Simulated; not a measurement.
# AlPt3N (built on the sites of a database entry of InNi3N), mode at Γ of 139.7i cm⁻¹, pattern of space group no. 160: energy from the parent against largest atomic shift, fitted and tested on a withheld row

System: AlPt3N (built on the sites of a database entry of InNi3N), mode at Γ of 139.7i cm⁻¹, pattern of space group no. 160, 1 Al, 3 Pt and 1 N in the cell. Cell as run: a = 4.209, b = 4.209, c = 4.209 Å, angles 90.0, 90.0, 90.0°, 5 atoms. From the study “What AlPt3N (built on the sites of a database entry of InNi3N) distorts into”.

Method: DFT RPBE, scalar-relativistic, plane waves, PAW. Settings shared by all rows: cutoff 420 eV, Methfessel-Paxton occupations, smearing width 0.2 eV. Each path keeps the symmetry of its pattern, so a lower phase may lie along a pattern not tried. Spin-orbit coupling is left out, which can matter for the heavy elements here. The starting cell was built on a prototype and not taken from a measurement, so the phase need not exist.

Results; the value marked ? is withheld:

```tsv
largest atomic shift (Å)	energy from the parent (meV/atom)
0	0.00
0.04	-0.61
0.08	-2.30
0.14	-5.92
0.22	-9.40
0.32	?
0.45	21.37
```

**Question.** Fit the rows given and predict the energy from the parent at largest atomic shift = 0.32 Å.

**Law.** Measured from the parent, where it is zero, the energy is expanded in even powers of the amplitude, as for a mode whose two signs are alike. In symbols, E = c2 u² + c4 u⁴ + c6 u⁶, with energy from the parent in meV/atom.

**Fit.** Least squares on 5 rows gives c2 = -385.425, c4 = 4430.56 and c6 = -9906.58.

```tsv
largest atomic shift (Å)	computed	fit	computed − fit
0.04	-0.61	-0.605	-0.005
0.08	-2.30	-2.288	-0.012
0.14	-5.92	-5.927	0.007
0.22	-9.40	-9.399	-0.001
0.45	21.37	21.370	0.000
```

The quadratic term is negative, so the parent is unstable along this mode; the fit's minimum lies at u = 0.23 Å, 9.46 meV/atom down.

**Prediction.** At largest atomic shift = 0.32 Å the law predicts -3.647 meV/atom. The computed value is -5.35 meV/atom, 1.703 below the prediction (46.7 % of it). The row lies between fitted rows, so this is an interpolation. The miss is 260 times the rms residual of the fit, 0.007.

So the prediction fails: the law follows the fitted rows but not this one.

Measured cost of this study's runs, whether or not they are used above (RPBE, AlPt3N, 5 atoms, cutoff 420 eV), all on 8 threads of Arm Neoverse V2, shared host:

| run | k-mesh | q-mesh | runs | wall time |
| --- | --- | --- | --- | --- |
| SCF | 6×6×6 | – | 1 | 0.58 s |
| cell relaxation | 6×6×6 | – | 1 | 3.2 s |
| cell relaxation | 8×8×8 | – | 3 | 2.8 to 69 s each |
| DFPT phonons | 8×8×8 | – | 1 | 21 s |
| DFPT phonons | 8×8×8 | 4×4×4 | 1 | 8.5 min |
| SCF | 8×8×8 | – | 12 | 0.74 to 2 s each |
| cell relaxation | 10×10×8 | – | 1 | 17 s |
| DFPT phonons | 10×10×8 | – | 1 | 67 s |

[Logs are printed without paths, hosts, clocks, repeated set-up lines and the standing remarks that a program may print on its own settings, such as how far it seeks lower states.]

[Hosts, paths, dates, database ids (printed as entryN), source tags and the programs' standing remarks are cut or masked in the printed files.]
